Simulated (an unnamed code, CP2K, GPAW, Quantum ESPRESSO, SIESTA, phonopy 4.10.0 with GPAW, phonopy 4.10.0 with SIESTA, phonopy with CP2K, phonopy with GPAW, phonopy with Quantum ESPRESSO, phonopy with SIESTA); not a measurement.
# GeBr2 (P-3m1): zone-centre modes from displaced atoms, part 2 of 3

Is this structure of GeBr2 (P-3m1) stable at the zone centre, and do the programs agree?

Quantum ESPRESSO 7.5; DFT LDA, plane waves, GBRV ultrasoft pseudopotentials (first level; the others are named where they enter).

So far, highest optical zone-centre mode (no LO-TO term) (cm⁻¹): step 5 (from forces to phonons, Quantum ESPRESSO LDA (own cell)) 221.

### 8. Force constants by phonopy, SIESTA LDA DZP (own cell)

Level of this step: DFT LDA, numerical atomic orbitals (DZP), PseudoDojo norm-conserving pseudopotentials converted to PSML (phonopy 4.10.0 with SIESTA).

File phonons.py:

```python
import numpy as np
import phonopy

ph = phonopy.load('phonopy_disp.yaml', produce_fc=False, is_nac=False)
f = np.load('forces.npy')
ph.forces = f - f.mean(axis=1, keepdims=True)
ph.produce_force_constants()
ph.symmetrize_force_constants()
ph.run_qpoints([[0, 0, 0]])
print('THz', np.round(ph.qpoints.frequencies[0], 3))
ph.set_irreps([0, 0, 0], degeneracy_tolerance=0.05)
ph.show_irreps()
```

The run is started by

```
python phonons.py
```

Output:

```text
THz [0.    0.    0.    2.863 2.863 3.249 3.249 3.988 6.776]

-------------------------------
  Irreducible representations
-------------------------------
q-point: [0. 0. 0.]
Point group: -3m
Point group at q-point: -3m

Original rotation matrices:

     1         2         3         4         5         6
 --------  --------  --------  --------  --------  --------
  1  0  0  -1  0  0   0 -1  0   0  1  0  -1  1  0   1 -1  0
  0  1  0   0 -1  0   1 -1  0  -1  1  0  -1  0  0   1  0  0
  0  0  1   0  0 -1   0  0  1   0  0 -1   0  0  1   0  0 -1

     7         8         9        10        11        12
 --------  --------  --------  --------  --------  --------
  0  1  0   0 -1  0   1 -1  0  -1  1  0  -1  0  0   1  0  0
  1  0  0  -1  0  0   0 -1  0   0  1  0  -1  1  0   1 -1  0
  0  0 -1   0  0  1   0  0 -1   0  0  1   0  0 -1   0  0  1

Transformation matrix:

 1.000  0.000  0.000
 0.000  1.000  0.000
 0.000  0.000  1.000

Rotation matrices after transformation matrix:

     E         i        C3        S6        C3        S6
 --------  --------  --------  --------  --------  --------
  1  0  0  -1  0  0   0 -1  0   0  1  0  -1  1  0   1 -1  0
  0  1  0   0 -1  0   1 -1  0  -1  1  0  -1  0  0   1  0  0
  0  0  1   0  0 -1   0  0  1   0  0 -1   0  0  1   0  0 -1

    C2'       sgd       C2'       sgd       C2'       sgd
 --------  --------  --------  --------  --------  --------
  0  1  0   0 -1  0   1 -1  0  -1  1  0  -1  0  0   1  0  0
  1  0  0  -1  0  0   0 -1  0   0  1  0  -1  1  0   1 -1  0
  0  0 -1   0  0  1   0  0 -1   0  0  1   0  0 -1   0  0  1

Character table:

  1 (  -0.000): Not found. Try adjusting tolerance value in IRREPS.
    ( 3,   0.0) ( 3, 180.0) ( 0,   0.0) ( 0,   0.0) ( 0,   0.0) ( 0,   0.0)
    ( 1, 180.0) ( 1,   0.0) ( 1, 180.0) ( 1,   0.0) ( 1, 180.0) ( 1,   0.0)

  4 (   2.863): Eu
    ( 2,   0.0) ( 2, 180.0) ( 1, 180.0) ( 1,   0.0) ( 1, 180.0) ( 1,   0.0)
    ( 0,   0.0) ( 0,   0.0) ( 0,   0.0) ( 0,   0.0) ( 0,   0.0) ( 0,   0.0)

  6 (   3.249): Eg
    ( 2,   0.0) ( 2,   0.0) ( 1, 180.0) ( 1, 180.0) ( 1, 180.0) ( 1, 180.0)
    ( 0,   0.0) ( 0,   0.0) ( 0,   0.0) ( 0,   0.0) ( 0,   0.0) ( 0,   0.0)

  8 (   3.988): A1g
    ( 1,   0.0) ( 1,   0.0) ( 1,   0.0) ( 1,   0.0) ( 1,   0.0) ( 1,   0.0)
    ( 1,   0.0) ( 1,   0.0) ( 1,   0.0) ( 1,   0.0) ( 1,   0.0) ( 1,   0.0)

  9 (   6.776): A2u
    ( 1,   0.0) ( 1, 180.0) ( 1,   0.0) ( 1, 180.0) ( 1,   0.0) ( 1, 180.0)
    ( 1, 180.0) ( 1,   0.0) ( 1, 180.0) ( 1,   0.0) ( 1, 180.0) ( 1,   0.0)
```

Worked out from the results:

- highest optical zone-centre mode (no LO-TO term): 226.0 cm⁻¹
- lowest optical zone-centre mode: 95.52 cm⁻¹

No LO-TO term; unit eigenvectors of the mass-weighted matrix. The modes at Γ (shares of kinetic energy by element, %):

```csv
mode,frequency (cm⁻¹),Ge %,Br %
1,0.0,31,69
2,0.0,31,69
3,0.0,31,69
4,95.5,69,31
5,95.5,69,31
6,108.4,0,100
7,108.4,0,100
8,133.0,0,100
9,226.0,69,31
```

The highest optical mode goes from 221 cm⁻¹ in the first level to 226 cm⁻¹, in a cell 2.1 % larger.

### 9. The two compared: Quantum ESPRESSO LDA GBRV ultrasoft 45 (own cell) and SIESTA LDA DZP (own cell)

Modes are matched by rank at each shared wavevector, so modes of unlike symmetry can be paired where their order differs.

Numbers from this step:

- root-mean-square difference: 7.69 cm⁻¹
- largest difference: 12.75 cm⁻¹

Mode numbers are those of the first run; the acoustic modes at Γ are left out. Frequencies side by side, by row:

```
q (reciprocal lattice)  mode  Quantum ESPRESSO LDA GBRV ultrasoft 45 (own cell) (cm⁻¹)  SIESTA LDA DZP (own cell) (cm⁻¹)
                 0 0 0     4                                                     82.77                             95.52
                 0 0 0     5                                                     82.77                             95.52
                 0 0 0     6                                                     108.4                             108.4
                 0 0 0     7                                                     108.4                             108.4
                 0 0 0     8                                                     132.8                               133
                 0 0 0     9                                                     220.6                               226
```

The largest difference on the solved modes is 12.8 cm⁻¹, 5.8 % of the first level's highest frequency, between 83 and 96 cm⁻¹ as paired by rank.

### 10. Relaxing the atoms, GPAW LDA dzp

The cell is kept, and the atoms are brought to rest at this level, so that the force constants belong to its own geometry. Atomic orbitals (dzp) on a grid make a smaller and less complete basis than plane waves.

This step: DFT LDA, scalar-relativistic, numerical atomic orbitals (dzp), GPAW PAW setups (GPAW 26.7.0).

File relax.py:

```python
import os
import numpy as np
from ase.io import read, write
from gpaw import GPAW, FermiDirac
from ase.constraints import FixSymmetry
from ase.optimize import BFGS

def calculator(label):
    return GPAW(mode='lcao', basis='dzp', h=0.15, xc='LDA', kpts={'size': (9, 9, 1), 'gamma': True},
                occupations=FermiDirac(0.01), convergence={'density': 1e-7}, maxiter=200, txt=label + '.txt')

atoms = read('POSCAR')
atoms.set_constraint(FixSymmetry(atoms, symprec=1e-3))
atoms.calc = calculator('relax')
opt = BFGS(atoms, trajectory='relax.traj')
if not opt.run(fmax=0.002, steps=80):
    raise RuntimeError('relaxation not converged')
print('cell', atoms.cell.cellpar().round(4), 'volume per atom', round(atoms.get_volume() / len(atoms), 4))
```

File POSCAR:

```
Ge Br
 1.0000000000000000
     3.9070963783870511    0.0000000000000000    0.0000000000000000
    -1.9535481891935256    3.3836447187173637    0.0000000000000000
     0.0000000000000000    0.0000000000000000   20.0000000000000000
 Ge  Br 
   1   2
Direct
  0.0000000000000000  0.0000000000000000  0.5000000000000000
  0.3333333333333333  0.6666666666666666  0.5800936000000000
  0.6666666666666666  0.3333333333333333  0.4199064000000000
```

The run is started by

```
mpirun -n 2 gpaw python relax.py
```

Output:

```text
[clock times left out]
Step          Energy          fmax
BFGS:    0      -10.387266        0.082128
BFGS:    1      -10.387451        0.075514
BFGS:    2      -10.388435        0.002298
BFGS:    3      -10.388435        0.000072
cell [  3.9071   3.9071  20.      90.      90.     120.    ] volume per atom 88.1348
cell [  3.9071   3.9071  20.      90.      90.     120.    ] volume per atom 88.1348
```

Step by step:

```
step  energy less that of the first step (eV)  largest force (eV/Å)
   1                                   0.0000                0.0821
   2                                  -0.0002                0.0755
   3                                  -0.0012                0.0023
   4                                  -0.0012                0.0001
```

The atoms that moved most (Å):

```
atom     dx     dy      dz  length
 Br2  0.000  0.000   0.014   0.014
 Br3  0.000  0.000  -0.014   0.014
```

The relaxed structure:

```
Ge Br
1.0
     3.90710    0.00000    0.00000
    -1.95355    3.38364    0.00000
     0.00000    0.00000   20.00000
Ge Br
1 2
Cartesian
  0.0000 0.0000 10.0000
  0.0000 2.2558 11.6160
  1.9535 1.1279 8.3840
```

Numbers from this step:

| Property | Result |
| --- | --- |
| area per atom | 4.407 Å² |

The free energy falls by 0.4 meV an atom, and the optimiser's largest gradient ends at 7.2e-5 eV/Å.

### 11. Forces on displaced atoms, GPAW LDA dzp

In this tall cell the chosen directions point almost along c, so the in-plane shifts are only some thousandths of an Å and the in-plane and shear modes carry more noise.

File forces.py:

```python
import os
import numpy as np
from ase.io import read, write
from gpaw import GPAW, FermiDirac
from glob import glob
from ase.parallel import parprint, world

def calculator(label):
    return GPAW(mode='lcao', basis='dzp', h=0.15, xc='LDA', kpts={'size': (9, 9, 1), 'gamma': True},
                occupations=FermiDirac(0.01), convergence={'density': 1e-7}, maxiter=200, txt=label + '.txt')

forces = []
for name in sorted(glob('POSCAR-*')):
    atoms = read(name, format='vasp')
    atoms.calc = calculator(name.replace('POSCAR', 'disp'))
    forces.append(atoms.get_forces())
    parprint(name, 'energy', round(atoms.get_potential_energy(), 6), 'eV  largest force', round(float(abs(forces[-1]).max()), 5), 'eV/A', flush=True)
if world.rank == 0:
    np.save('forces.npy', np.array(forces))
```

POSCAR, as its differences from that of step 10:

```diff
@@ -9,3 +9,3 @@
   0.0000000000000000  0.0000000000000000  0.5000000000000000
-  0.3333333333333333  0.6666666666666666  0.5800936000000000
-  0.6666666666666666  0.3333333333333333  0.4199064000000000
+  0.3333333333333333  0.6666666666666666  0.5808022000000000
+  0.6666666666666666  0.3333333333333333  0.4191978000000000
```

File displace.py:

```python
import phonopy
from phonopy.interface.calculator import read_crystal_structure, write_supercells_with_displacements

cell, info = read_crystal_structure('POSCAR', interface_mode='vasp')
ph = phonopy.Phonopy(cell, supercell_matrix=[1, 1, 1], primitive_matrix='P')
ph.generate_displacements(distance=0.01)
write_supercells_with_displacements('vasp', ph.supercell, ph.supercells_with_displacements)
ph.save('phonopy_disp.yaml')
print(len(ph.supercells_with_displacements), 'displaced supercells of', len(ph.supercell), 'atoms')
```

The run is started by

```
python displace.py
mpirun -n 2 gpaw python forces.py
```

Output:

```text
POSCAR-001 energy -10.387948 eV  largest force 0.09667 eV/A
POSCAR-002 energy -10.388198 eV  largest force 0.04808 eV/A
POSCAR-003 energy -10.388165 eV  largest force 0.054 eV/A
```

The largest force components lie between 0.048 and 0.097 eV/Å.

### 12. Force constants by phonopy, GPAW LDA dzp

phonons.py is that of step 8.

The run is started by

```
python phonons.py
```

Output:

```text
THz [-0.     0.     0.     2.102  2.102  3.05   3.05   4.056  6.926]

-------------------------------
  Irreducible representations
-------------------------------
q-point: [0. 0. 0.]
Point group: -3m
Point group at q-point: -3m

Original rotation matrices:

     1         2         3         4         5         6
 --------  --------  --------  --------  --------  --------
  1  0  0  -1  0  0   0 -1  0   0  1  0  -1  1  0   1 -1  0
  0  1  0   0 -1  0   1 -1  0  -1  1  0  -1  0  0   1  0  0
  0  0  1   0  0 -1   0  0  1   0  0 -1   0  0  1   0  0 -1

     7         8         9        10        11        12
 --------  --------  --------  --------  --------  --------
[...]
Transformation matrix:

 1.000  0.000  0.000
 0.000  1.000  0.000
 0.000  0.000  1.000

Rotation matrices after transformation matrix:

     E         i        C3        S6        C3        S6
 --------  --------  --------  --------  --------  --------
[...]
C2'       sgd       C2'       sgd       C2'       sgd
 --------  --------  --------  --------  --------  --------
[...]
1  0  0  -1  0  0   0 -1  0   0  1  0  -1  1  0   1 -1  0
  0  0 -1   0  0  1   0  0 -1   0  0  1   0  0 -1   0  0  1

Character table:

  1 (  -0.000): Not found. Try adjusting tolerance value in IRREPS.
    ( 3,   0.0) ( 3, 180.0) ( 0,   0.0) ( 0,   0.0) ( 0,   0.0) ( 0,   0.0)
    ( 1, 180.0) ( 1,   0.0) ( 1, 180.0) ( 1,   0.0) ( 1, 180.0) ( 1,   0.0)

  4 (   2.102): Eu
    ( 2,   0.0) ( 2, 180.0) ( 1, 180.0) ( 1,   0.0) ( 1, 180.0) ( 1,   0.0)
[...]
6 (   3.050): Eg
[...]
8 (   4.056): A1g
[...]
9 (   6.926): A2u
    ( 1,   0.0) ( 1, 180.0) ( 1,   0.0) ( 1, 180.0) ( 1,   0.0) ( 1, 180.0)
    ( 1, 180.0) ( 1,   0.0) ( 1, 180.0) ( 1,   0.0) ( 1, 180.0) ( 1,   0.0)
```

Numbers from this step:

```yaml
highest_optical_zone_centre_mode_no_lo_to_term: 231.0 cm⁻¹
lowest_optical_zone_centre_mode: 70.12 cm⁻¹
```

No LO-TO term; unit eigenvectors of the mass-weighted matrix. The modes at Γ (shares of kinetic energy by element, %):

```
mode  frequency (cm⁻¹)  Ge %  Br %
   1               0.0    31    69
   2               0.0    31    69
   3               0.0    31    69
   4              70.1    69    31
   5              70.1    69    31
   6             101.7     0   100
   7             101.7     0   100
   8             135.3     0   100
   9             231.0    69    31
```

Displacements in mode 4 (70.1 cm⁻¹), the largest set to 1:
```
Ge1  1.00  0.00  0.00
Br2 -0.45  0.00  0.00
Br3 -0.45  0.00  0.00
```

Displacements in mode 8 (135.3 cm⁻¹), the largest set to 1:
```
Ge1  0.00  0.00  0.00
Br2  0.00  0.00  1.00
Br3  0.00  0.00 -1.00
```

The highest optical mode goes from 221 cm⁻¹ in the first level to 231 cm⁻¹ in the same cell.

### 13. Side by side: Quantum ESPRESSO LDA GBRV ultrasoft 45 (own cell) and GPAW LDA dzp

Modes are paired by rank here, not by symmetry.

Numbers from this step:

| Quantity | Value |
| --- | --- |
| root-mean-square difference | 9.35 cm⁻¹ |
| largest difference | 12.65 cm⁻¹ |

Mode numbers are those of the first run; the acoustic modes at Γ are left out. Frequencies side by side, by row:

```
q (reciprocal lattice)  mode  Quantum ESPRESSO LDA GBRV ultrasoft 45 (own cell) (cm⁻¹)  GPAW LDA dzp (cm⁻¹)
                 0 0 0     4                                                     82.77                70.12
                 0 0 0     5                                                     82.77                70.12
                 0 0 0     6                                                     108.4                101.7
                 0 0 0     7                                                     108.4                101.7
                 0 0 0     8                                                     132.8                135.3
                 0 0 0     9                                                     220.6                  231
```

The largest difference on the solved modes is 12.7 cm⁻¹, 5.7 % of the first level's highest frequency, between 83 and 70 cm⁻¹ as paired by rank.

### 14. Atoms to rest in the given cell, CP2K GFN1-xTB

The cell is kept, and the atoms are brought to rest at this level, so that the force constants belong to its own geometry. Extended tight binding keeps a minimal basis and fitted matrix elements, to save cost against DFT; its parameters were fitted to molecules.

This step: GFN1-xTB tight binding, periodic (CP2K 2026.2).

File relax.py:

```python
import os
import numpy as np
from ase.io import read, write
from ase.calculators.cp2k import CP2K
from ase.constraints import FixSymmetry
from ase.optimize import BFGS

INP = '''&FORCE_EVAL
 &DFT
  &QS
   METHOD xTB
   EPS_DEFAULT 1E-12
   &XTB
    GFN_TYPE 1
    DO_EWALD T
    CHECK_ATOMIC_CHARGES F
   &END
  &END
  &POISSON
   &EWALD
    EWALD_TYPE SPME
    ALPHA 1.0
    GMAX 75
   &END
  &END
  &KPOINTS
   SCHEME MONKHORST-PACK 9 9 1
   GAMMA_CENTERED T
  &END
  &SCF
   EPS_SCF 1E-6
   SCF_GUESS ATOMIC
   ADDED_MOS 8
   &DIAGONALIZATION
   &END
   &MIXING
    METHOD BROYDEN_MIXING
    ALPHA 0.2
    NBUFFER 10
   &END
   &SMEAR
    METHOD FERMI_DIRAC
    ELECTRONIC_TEMPERATURE 300
   &END
  &END
 &END
&END'''

def calculator(label):
    return CP2K(command='mpirun -n 2 cp2k.psmp -s', label=label, xc=None, basis_set=None, basis_set_file=None, potential_file=None,
                pseudo_potential=None, cutoff=None, max_scf=200, poisson_solver=None, stress_tensor=False, print_level='MEDIUM', inp=INP)

atoms = read('POSCAR')
atoms.set_constraint(FixSymmetry(atoms, symprec=1e-3))
atoms.calc = calculator('relax')
opt = BFGS(atoms, trajectory='relax.traj')
if not opt.run(fmax=0.002, steps=80):
    raise RuntimeError('relaxation not converged')
print('cell', atoms.cell.cellpar().round(4), 'volume per atom', round(atoms.get_volume() / len(atoms), 4))
```

POSCAR, as its differences from that of step 11:

```diff
@@ -9,3 +9,3 @@
   0.0000000000000000  0.0000000000000000  0.5000000000000000
-  0.3333333333333333  0.6666666666666666  0.5808022000000000
-  0.6666666666666666  0.3333333333333333  0.4191978000000000
+  0.3333333333333333  0.6666666666666666  0.5800936000000000
+  0.6666666666666666  0.3333333333333333  0.4199064000000000
```

The run is started by

```
python relax.py
```

Output:

```text
[clock times left out]
Step          Energy          fmax
BFGS:    0     -258.529991        0.363153
BFGS:    1     -258.533604        0.333860
BFGS:    2     -258.553656        0.011132
BFGS:    3     -258.553676        0.000374
cell [  3.9071   3.9071  20.      90.      90.     120.    ] volume per atom 88.1348
```

Step by step:

| step | energy less that of the first step (eV) | largest force (eV/Å) |
| --- | --- | --- |
| 1 | 0.0000 | 0.3632 |
| 2 | -0.0036 | 0.3339 |
| 3 | -0.0237 | 0.0111 |
| 4 | -0.0237 | 0.0004 |

The atoms that moved most (Å):

```
atom     dx     dy      dz  length
 Br2  0.000  0.000   0.066   0.066
 Br3  0.000  0.000  -0.066   0.066
```

Final coordinates:

```
Ge Br
1.0
     3.90710    0.00000    0.00000
    -1.95355    3.38364    0.00000
     0.00000    0.00000   20.00000
Ge Br
1 2
Direct
  0.00000 0.00000 0.50000
  0.33333 0.66667 0.58341
  0.66667 0.33333 0.41659
```

The free energy falls by 7.9 meV an atom, and the optimiser's largest gradient ends at 3.7e-4 eV/Å.

(Continued in part 3 of 3.)

[Host names and launcher messages were left out of these logs when they were recorded.]

[Logs are printed without paths, hosts, clocks, repeated set-up lines and the standing remarks that a program may print on its own settings, such as how far it seeks lower states.]

[Hosts, paths, dates, database ids (printed as entryN), source tags and the programs' standing remarks are cut or masked in the printed files.]
